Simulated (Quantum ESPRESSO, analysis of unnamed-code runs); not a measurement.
## Vibrations at Mg_Al-H in AlN (P6_3mc) from displaced atoms (Quantum ESPRESSO)

Aim: the highest vibrational modes at Mg_Al-H in AlN (P6_3mc), charge 0, from forces under small displacements. Model: a cell of 128 host atoms with 1 Mg put on a site of the host and 1 H added.

Calculated with Quantum ESPRESSO 7.5; Quantum ESPRESSO plane-wave DFT, LDA, GBRV 1.5 LDA potentials; relaxation and finite-displacement force constants of a defect supercell.

**1. The starting structure**

The cell holds 129 atoms: 63 Al, 64 N, 1 Mg and 1 H. Its edges and angles: a = 14.591 Å, b = 14.591 Å, c = 11.678 Å, α = 125.2°, β = 125.2°, γ = 94.5°. It derives from AlN. Nearest the centre at fractional (0.553, 0.386, 0.500): N94 at 0.00 Å, H129 at 1.00 Å, Mg117 at 1.88 Å, Al20 at 1.89 Å, Al8 at 1.90 Å, Al86 at 1.90 Å, N90 at 3.05 Å, N74 at 3.05 Å.

The host's cell was relaxed beforehand at this level; the supercell's shortest repeat is 11.7 Å, and it is sampled at the zone centre.

**2. Relaxation**

Harmonic modes want a structure without forces; the start is slightly displaced and has no symmetry.

File pw.in:

```
&CONTROL
  calculation = 'relax'
  prefix = 'pwscf'
  outdir = './tmp'
  pseudo_dir = './pseudo'
  tprnfor = .true.
  disk_io = 'low'
  nstep = 90
  forc_conv_thr = 0.00047
  etot_conv_thr = 0.0001
/
&SYSTEM
  ibrav = 0
  nat = 129
  ntyp = 4
  ecutwfc = 45
  ecutrho = 360
  nbnd = 268
  occupations = 'smearing'
  smearing = 'fd'
  degauss = 0.00073499
  nosym = .true.
/
&ELECTRONS
  conv_thr = 1d-07
  electron_maxstep = 100
  mixing_beta = 0.5
/
&IONS
  ion_dynamics = 'bfgs'
/
ATOMIC_SPECIES
Al    26.9815 al_lda_v1.uspp.F.UPF
N     14.0070 n_lda_v1.2.uspp.F.UPF
Mg    24.3050 mg_lda_v1.4.uspp.F.UPF
H      1.0080 h_lda_v1.4.uspp.F.UPF
CELL_PARAMETERS angstrom
  -9.2778530088    5.3565708182    9.9052248926
   9.2778530088   -5.3565708182    9.9052248926
   3.0926176696    5.3565708182   -9.9052248926
ATOMIC_POSITIONS crystal
Al     0.2085704576    0.0416961400    0.0006289243
Al     0.2069722816    0.2895440196    0.2479651889
Al     0.4598635545    0.0423315667    0.2528876806
[... 3 atom lines left out ...]
Al     0.4134930113    0.0787570930   -0.0050136746
Al     0.4151238551    0.3323927641    0.2470530149
[... 2 atom lines left out ...]
N      0.2607304229    0.1758761618    0.2471412219
[... 3 atom lines left out ...]
N      0.3049424016    0.1367369729   -0.0013255483
N      0.3051005615    0.3859562508    0.2499288829
[... 3 atom lines left out ...]
Al     0.4598622912    0.2929976339    0.5038303011
[... 7 atom lines left out ...]
N      0.2625424931    0.4285940872    0.5003722839
[... 6 atom lines left out ...]
Al     0.4608729737    0.5428337360    0.2549134170
[... 5 atom lines left out ...]
N      0.0112229236    0.6784116426   -0.0011330022
[... 2 atom lines left out ...]
N      0.2615462714    0.9297224422   -0.0008581387
[... 6 atom lines left out ...]
Al     0.4574781380    0.5401981677    0.7484718783
[... 3 atom lines left out ...]
Al     0.4144993356    0.5838903354    0.4986526319
[... 17 atom lines left out ...]
N      0.5115426527    0.1778842883   -0.0002171206
N      0.5111711639    0.4261192893    0.2478147771
[... 1 atom line left out ...]
N      0.7602568330    0.4281090206   -0.0015847990
N      0.5527134522    0.1354560982    0.2469264486
[... 4 atom lines left out ...]
Al     0.7088269057    0.2924620478    0.7494877135
[... 3 atom lines left out ...]
Al     0.6683954535    0.3331299449    0.5012338816
[... 2 atom lines left out ...]
N      0.5123377933    0.1773820983    0.4998088973
N      0.5102563957    0.4291392503    0.7486568672
[... 1 atom line left out ...]
N      0.7620755025    0.4308375489    0.5007972083
[... 1 atom line left out ...]
N      0.5531080579    0.3863087509    0.5001003914
[... 1 atom line left out ...]
N      0.8049568469    0.3886995854    0.7503938477
Al     0.7064388756    0.5393715667   -0.0014911652
[... 5 atom lines left out ...]
Al     0.9165255350    0.5837593009    0.0007562626
[... 7 atom lines left out ...]
N      0.8027316706    0.6358940565   -0.0007390631
[... 1 atom line left out ...]
Al     0.7079107483    0.5434296479    0.4996500253
[... 1 atom line left out ...]
Al     0.9576352808    0.5434735716    0.7519540574
[... 1 atom line left out ...]
Mg     0.6647263364    0.5832161075    0.7491849689
[... 5 atom lines left out ...]
N      0.7608145143    0.6761071343    0.7446802383
[... 1 atom line left out ...]
N      0.5533387907    0.6366970090    0.7481242131
[... 3 atom lines left out ...]
H      0.4939502175    0.2825097850    0.3674443070
K_POINTS gamma
```

Launch:

```sh
$ OMP_NUM_THREADS=1 mpirun -n 4 pw.x -in pw.in > pw.out
```

What it wrote:

```text
[shortened: banners, details of potentials and solvers, and blank lines are left out]
     gamma-point specific algorithms are used
     one sub-group per band group will be used
     scalapack distributed-memory algorithm (size of sub-group:  2*  2 procs)
     bravais-lattice index     =            0
     lattice parameter (alat)  =      27.5722  a.u.
     unit-cell volume          =    8858.5780 (a.u.)^3
     number of atoms/cell      =          129
     number of atomic types    =            4
     number of electrons       =       520.00
     number of Kohn-Sham states=          268
     kinetic-energy cutoff     =      45.0000  Ry
     charge density cutoff     =     360.0000  Ry
     scf convergence threshold =      1.0E-07
     mixing beta               =       0.5000
     number of iterations used =            8  plain     mixing
     energy convergence thresh.=      1.0E-04
     force convergence thresh. =      4.7E-04
     Exchange-correlation=  SLA  PZ   NOGX NOGC
                           (   1   1   0   0   0   0   0)
     nstep                     =           90
     crystal axes: (cart. coord. in units of alat)
               a(1) = (  -0.635880   0.367125   0.678878 )
               a(2) = (   0.635880  -0.367125   0.678878 )
               a(3) = (   0.211960   0.367125  -0.678878 )
     PseudoPot. # 1 for Al read from file:
     al_lda_v1.uspp.F.UPF
     Pseudo is Ultrasoft + core correction, Zval =  3.0
[...]
PseudoPot. # 2 for N  read from file:
     n_lda_v1.2.uspp.F.UPF
     Pseudo is Ultrasoft + core correction, Zval =  5.0
     PseudoPot. # 3 for Mg read from file:
     mg_lda_v1.4.uspp.F.UPF
     Pseudo is Ultrasoft, Zval = 10.0
[...]
PseudoPot. # 4 for H  read from file:
     h_lda_v1.4.uspp.F.UPF
     Pseudo is Ultrasoft, Zval =  1.0
     atomic species   valence    mass     pseudopotential
     Al                3.00    26.98150     Al( 1.00)
     N                 5.00    14.00700     N ( 1.00)
     Mg               10.00    24.30500     Mg( 1.00)
     H                 1.00     1.00800     H ( 1.00)
     No symmetry found
     site n.     atom                  positions (alat units)
         1        Al     tau(   1) = (  -0.1059787   0.0614947   0.1694736  )
         2        Al     tau(   2) = (   0.1050644   0.0607201   0.1687360  )
         3        Al     tau(   3) = (  -0.2118981   0.2461281   0.1692494  )
         4        Al     tau(   4) = (  -0.1066179   0.0616912   0.5095615  )
[...]
number of k points=     1  Fermi-Dirac smearing, width (Ry)=  0.0007
                       cart. coord. in units 2pi/alat
        k(    1) = (   0.0000000   0.0000000   0.0000000), wk =   2.0000000
     Dense  grid:   510961 G-vectors     FFT dimensions: ( 180, 180, 135)
     Smooth grid:   180547 G-vectors     FFT dimensions: ( 120, 120,  96)
     starting charge     519.5612, renormalised to     520.0000
     Self-consistent Calculation
     iteration #  1     ecut=    45.00 Ry     beta= 0.50
     total energy              =   -1836.57062777 Ry
     estimated scf accuracy    <      39.74181498 Ry
     iteration #  2     ecut=    45.00 Ry     beta= 0.50
     total energy              =   -1848.34592985 Ry
     estimated scf accuracy    <       4.11102399 Ry
     iteration #  3     ecut=    45.00 Ry     beta= 0.50
     total energy              =   -1848.51553398 Ry
     estimated scf accuracy    <       0.42350439 Ry
[...]
c_bands:  2 eigenvalues not converged
[...]
[... 86 further cycles ...]
[...]
estimated scf accuracy    <       0.00000031 Ry
     iteration #  4     ecut=    45.00 Ry     beta= 0.50
     total energy              =   -1848.81038899 Ry
     estimated scf accuracy    <       0.00000003 Ry
     iteration #  5     ecut=    45.00 Ry     beta= 0.50
     total energy              =   -1848.81038903 Ry
     estimated scf accuracy    <          5.6E-09 Ry
     iteration #  6     ecut=    45.00 Ry     beta= 0.50
     End of self-consistent calculation
          k = 0.0000 0.0000 0.0000 ( 22569 PWs)   bands (ev):
   -64.7446 -32.2413 -32.1912 -32.1837  -8.8351  -8.0484  -7.3749  -7.3288
    -7.2437  -7.1963  -7.1604  -7.1479  -7.1450  -7.1350  -7.1346  -7.1057
    -6.9880  -6.8120  -6.5414  -6.5376  -6.5218  -6.3740  -6.1594  -6.1450
    -6.0965  -6.0593  -6.0376  -6.0296  -6.0216  -6.0093  -6.0037  -5.9964
[...]
the Fermi energy is     7.7858 ev
!    total energy              =   -1848.81038903 Ry
     estimated scf accuracy    <          3.2E-10 Ry
     smearing contrib. (-TS)   =       0.00000000 Ry
     internal energy E=F+TS    =   -1848.81038903 Ry
     The total energy is F=E-TS. E is the sum of the following terms:
     one-electron contribution =    -182.53042853 Ry
     hartree contribution      =     418.60217280 Ry
     xc contribution           =    -640.94150647 Ry
     ewald contribution        =   -1443.94062683 Ry
     convergence has been achieved in   6 iterations
     Forces acting on atoms (cartesian axes, Ry/au):
     atom    1 type  1   force =    -0.00022062   -0.00033562   -0.00006864
     atom    2 type  1   force =    -0.00028216   -0.00028821   -0.00020006
     atom    3 type  1   force =    -0.00012139   -0.00016193   -0.00011062
     atom    4 type  1   force =    -0.00007501   -0.00011637   -0.00005685
[...]
Total force =     0.003510     Total SCF correction =     0.000038
     Energy error            =      2.7E-05 Ry
     Gradient error          =      4.9E-04 Ry/Bohr
     number of scf cycles    =  15
     number of bfgs steps    =  14
     energy             old  =   -1848.8103618031 Ry
     energy             new  =   -1848.8103890277 Ry
     CASE: energy            _new < energy            _old
     new trust radius        =       0.0022771442 bohr
     new conv_thr            =       0.0000000010 Ry
ATOMIC_POSITIONS (crystal)
Al               0.2060376470        0.0405913647       -0.0014092789
Al               0.2077587106        0.2921466592        0.2507630138
Al               0.4586462454        0.0409244369        0.2508751077
Al               0.4585689320        0.2919319131       -0.0007777980
[...]
Self-consistent Calculation
     iteration #  1     ecut=    45.00 Ry     beta= 0.50
     total energy              =   -1848.81040519 Ry
     estimated scf accuracy    <       0.00001334 Ry
     iteration #  2     ecut=    45.00 Ry     beta= 0.50
     total energy              =   -1848.81040663 Ry
     estimated scf accuracy    <       0.00000139 Ry
     iteration #  3     ecut=    45.00 Ry     beta= 0.50
     total energy              =   -1848.81040683 Ry
     estimated scf accuracy    <       0.00000027 Ry
     iteration #  4     ecut=    45.00 Ry     beta= 0.50
     total energy              =   -1848.81040693 Ry
     estimated scf accuracy    <       0.00000002 Ry
     iteration #  5     ecut=    45.00 Ry     beta= 0.50
     total energy              =   -1848.81040693 Ry
     estimated scf accuracy    <          4.8E-09 Ry
     iteration #  6     ecut=    45.00 Ry     beta= 0.50
     End of self-consistent calculation
          k = 0.0000 0.0000 0.0000 ( 22569 PWs)   bands (ev):
   -64.7424 -32.2392 -32.1891 -32.1816  -8.8336  -8.0484  -7.3746  -7.3290
    -7.2431  -7.1964  -7.1606  -7.1479  -7.1450  -7.1354  -7.1346  -7.1058
    -6.9879  -6.8114  -6.5412  -6.5375  -6.5218  -6.3739  -6.1591  -6.1445
    -6.0962  -6.0594  -6.0375  -6.0295  -6.0216  -6.0096  -6.0041  -5.9963
[...]
the Fermi energy is     7.7862 ev
!    total energy              =   -1848.81040693 Ry
     estimated scf accuracy    <          2.8E-10 Ry
     smearing contrib. (-TS)   =       0.00000000 Ry
     internal energy E=F+TS    =   -1848.81040693 Ry
     The total energy is F=E-TS. E is the sum of the following terms:
     one-electron contribution =    -182.54145561 Ry
     hartree contribution      =     418.60857578 Ry
     xc contribution           =    -640.94134395 Ry
     ewald contribution        =   -1443.93618315 Ry
     convergence has been achieved in   6 iterations
     Forces acting on atoms (cartesian axes, Ry/au):
     atom    1 type  1   force =    -0.00014320   -0.00013593   -0.00005404
     atom    2 type  1   force =    -0.00018287   -0.00018022   -0.00010279
     atom    3 type  1   force =    -0.00002685   -0.00003298    0.00002108
     atom    4 type  1   force =    -0.00008462   -0.00003526   -0.00016102
[...]
Total force =     0.002792     Total SCF correction =     0.000036
     Energy error            =      1.8E-05 Ry
     Gradient error          =      3.9E-04 Ry/Bohr
     bfgs converged in  16 scf cycles and  15 bfgs steps
     (criteria: energy <  1.0E-04 Ry, force <  4.7E-04 Ry/Bohr)
     End of BFGS Geometry Optimization
     Final energy             =   -1848.8104069318 Ry
Begin final coordinates
ATOMIC_POSITIONS (crystal)
Al               0.2060376470        0.0405913647       -0.0014092789
Al               0.2077587106        0.2921466592        0.2507630138
Al               0.4586462454        0.0409244369        0.2508751077
Al               0.4585689320        0.2919319131       -0.0007777980
[...]
End final coordinates
   JOB DONE.
```

The job ended after 23 min (4 MPI ranks of Arm Neoverse V1, shared host; peak memory 2.9 GiB).

Relaxation path:

```tsv
step	energy less that of the first step (eV)
0	0.0000
1	-1.4860
2	-1.9187
3	-2.0633
4	-2.1688
5	-2.2138
6	-2.2328
7	-2.2433
8	-2.2501
9	-2.2542
10	-2.2569
11	-2.2586
12	-2.2597
13	-2.2603
14	-2.2607
15	-2.2609
```

The atoms that moved most (Å):

```tsv
atom	dx	dy	dz	length
H129	-0.268	-0.159	-0.088	0.324
N94	-0.220	-0.127	-0.082	0.267
Al20	0.011	-0.011	-0.127	0.128
N125	0.086	-0.056	-0.050	0.114
N111	-0.015	0.109	-0.019	0.112
Al8	0.041	-0.086	0.055	0.110
Al86	-0.059	0.071	0.060	0.110
N123	0.009	0.007	0.086	0.087
```

From the first step to the last the energy fell by 2.261 eV, and the largest move was 0.32 Å (H129).

**3. Displaced atoms**

Forces at +u and −u give one row of force constants by a central difference; the threshold is tighter, since small differences of forces are read.

7 atoms, the light atom and those nearest to it (Al8, N15, Al20, N77, Al86, N94 and H129) are moved by ±0.015 Å along x, y and z, one at a time: 42 runs. The first:

File pw.in:

```
&CONTROL
  calculation = 'scf'
  prefix = 'pwscf'
  outdir = './tmp'
  pseudo_dir = './pseudo'
  tprnfor = .true.
  disk_io = 'low'
/
&SYSTEM
  ibrav = 0
  nat = 129
  ntyp = 4
  ecutwfc = 45
  ecutrho = 360
  nbnd = 268
  occupations = 'smearing'
  smearing = 'fd'
  degauss = 0.00073499
  nosym = .true.
/
&ELECTRONS
  conv_thr = 3d-09
  electron_maxstep = 100
  mixing_beta = 0.5
  startingpot = 'file'
  startingwfc = 'file'
/
ATOMIC_SPECIES
Al    26.9815 al_lda_v1.uspp.F.UPF
N     14.0070 n_lda_v1.2.uspp.F.UPF
Mg    24.3050 mg_lda_v1.4.uspp.F.UPF
H      1.0080 h_lda_v1.4.uspp.F.UPF
CELL_PARAMETERS angstrom
  -9.2778530088    5.3565708182    9.9052248926
   9.2778530088   -5.3565708182    9.9052248926
   3.0926176696    5.3565708182   -9.9052248926
ATOMIC_POSITIONS crystal
Al     0.2060376470    0.0405913647   -0.0014092789
Al     0.2077587106    0.2921466592    0.2507630138
[... 5 atom lines left out ...]
Al     0.4098781925    0.3357286885    0.2395718449
[... 11 atom lines left out ...]
Al     0.4524004508    0.2869552581    0.5031708436
[... 65 atom lines left out ...]
Al     0.6780302183    0.3346906041    0.5063374745
[... 7 atom lines left out ...]
N      0.5371613989    0.3584670879    0.4645851202
[... 22 atom lines left out ...]
Mg     0.6640799141    0.5797941755    0.7470825358
[... 11 atom lines left out ...]
H      0.4746540611    0.2489657384    0.3234430803
K_POINTS gamma
```

What it wrote:

```text
[shortened: banners, details of potentials and solvers, and blank lines are left out]
[banner, memory and clock lines left out]
     gamma-point specific algorithms are used
     one sub-group per band group will be used
     bravais-lattice index     =            0
     lattice parameter (alat)  =      27.5722  a.u.
     unit-cell volume          =    8858.5780 (a.u.)^3
     number of atoms/cell      =          129
     number of atomic types    =            4
     number of electrons       =       520.00
     number of Kohn-Sham states=          268
     kinetic-energy cutoff     =      45.0000  Ry
     charge density cutoff     =     360.0000  Ry
     scf convergence threshold =      3.0E-09
     mixing beta               =       0.5000
     number of iterations used =            8  plain     mixing
     Exchange-correlation=  SLA  PZ   NOGX NOGC
                           (   1   1   0   0   0   0   0)
     crystal axes: (cart. coord. in units of alat)
[...]
The initial density is read from file :
     ./tmp/pwscf.save/charge-density
     Self-consistent Calculation
     iteration #  1     ecut=    45.00 Ry     beta= 0.50
     total energy              =   -1848.80985963 Ry
     estimated scf accuracy    <       0.00096046 Ry
     iteration #  2     ecut=    45.00 Ry     beta= 0.50
[...]
total energy              =   -1848.81019472 Ry
     estimated scf accuracy    <          4.9E-09 Ry
     iteration #  8     ecut=    45.00 Ry     beta= 0.50
[...]
k = 0.0000 0.0000 0.0000 ( 22569 PWs)   bands (ev):
   -64.7445 -32.2412 -32.1911 -32.1838  -8.8188  -8.0477  -7.3760  -7.3299
[...]
the Fermi energy is     7.7861 ev
!    total energy              =   -1848.81019472 Ry
     estimated scf accuracy    <          1.8E-09 Ry
[...]
convergence has been achieved in   8 iterations
     Forces acting on atoms (cartesian axes, Ry/au):
     atom    1 type  1   force =    -0.00021313   -0.00010118    0.00103870
[...]
Total force =     0.017461     Total SCF correction =     0.000064
```

Run time: 96 s. Hardware: 4 MPI ranks; peak memory 3 GiB; 6.4 min of CPU time.

Force on H129 when it is itself moved (eV/Å):

```tsv
move	Fx	Fy	Fz
−x	0.3381	0.1641	0.1148
+x	-0.3782	-0.1931	-0.1202
−y	0.1672	0.1475	0.0694
+y	-0.1894	-0.1560	-0.0662
−z	0.1105	0.0635	0.1011
+z	-0.1239	-0.0719	-0.0895
```

The 42 runs took 67 min together.

**4. The modes**

The force constants among the moved atoms are symmetrised, corrected on the diagonal by the sum over all atoms, weighted by the masses and diagonalised.

Frequencies (cm⁻¹): 312, 318, 356, 364, 462, 471, 471, 486, 492, 536, 599, 602, 614, 635, 637, 677, 704, 712, 974, 982, 3115.

The highest, neighbours within 1.3 cm⁻¹ together:

```tsv
mode (cm⁻¹)	modes	mostly on	share
3115	1	H129	0.94
982	1	H129	0.93
974	1	H129	0.91
712	1	2 N atoms	0.81
704	1	3 N atoms	0.82
677	1	3 N atoms	0.93
637	1	3 N atoms	0.89
635	1	3 N atoms	0.79
```

With one mass changed (modes that lie mostly on that atom and can be followed):

```tsv
atom	new mass (u)	mode (cm⁻¹)	with the new mass (cm⁻¹)	old over new
H129	2.014	3115	2274	1.370
H129	2.014	982	734	1.338
H129	2.014	974	730	1.335
```

**5. Outcome**

- atoms displaced: 7
- highest modes: 3115, 982, 974, 712 cm⁻¹
- highest mode lies on: H129, share 0.94

The highest mode lies at 3115 cm⁻¹, with a share of 0.94 on H129. In the relaxed cell the nearest neighbours of H129 are N94 at 1.05 Å, Al8 at 1.99 Å and Al86 at 1.99 Å. A mass of 2.01 u on H129 moves the 3115 cm⁻¹ mode to 2274 cm⁻¹, a ratio of 1.370 against 1.414 for the atom alone on a fixed wall. The host's spectrum isn't part of this session; modes inside it are discrete here only because the other atoms are held. The runs told in this session's steps took 89 min of wall time together, on 4 MPI ranks. Limits: harmonic modes at zero temperature, one cell at the zone centre, and LDA's own bond lengths, which move frequencies by a few per cent; hydrogen in a bridge or a short hydrogen bond is strongly anharmonic, and modes on the outer displaced atoms depend on the cut.

[Logs are printed without paths, hosts, clocks, repeated set-up lines and the standing remarks that a program may print on its own settings, such as how far it seeks lower states.]

[Hosts, paths, dates, database ids (printed as entryN), source tags and the programs' standing remarks are cut or masked in the printed files.]
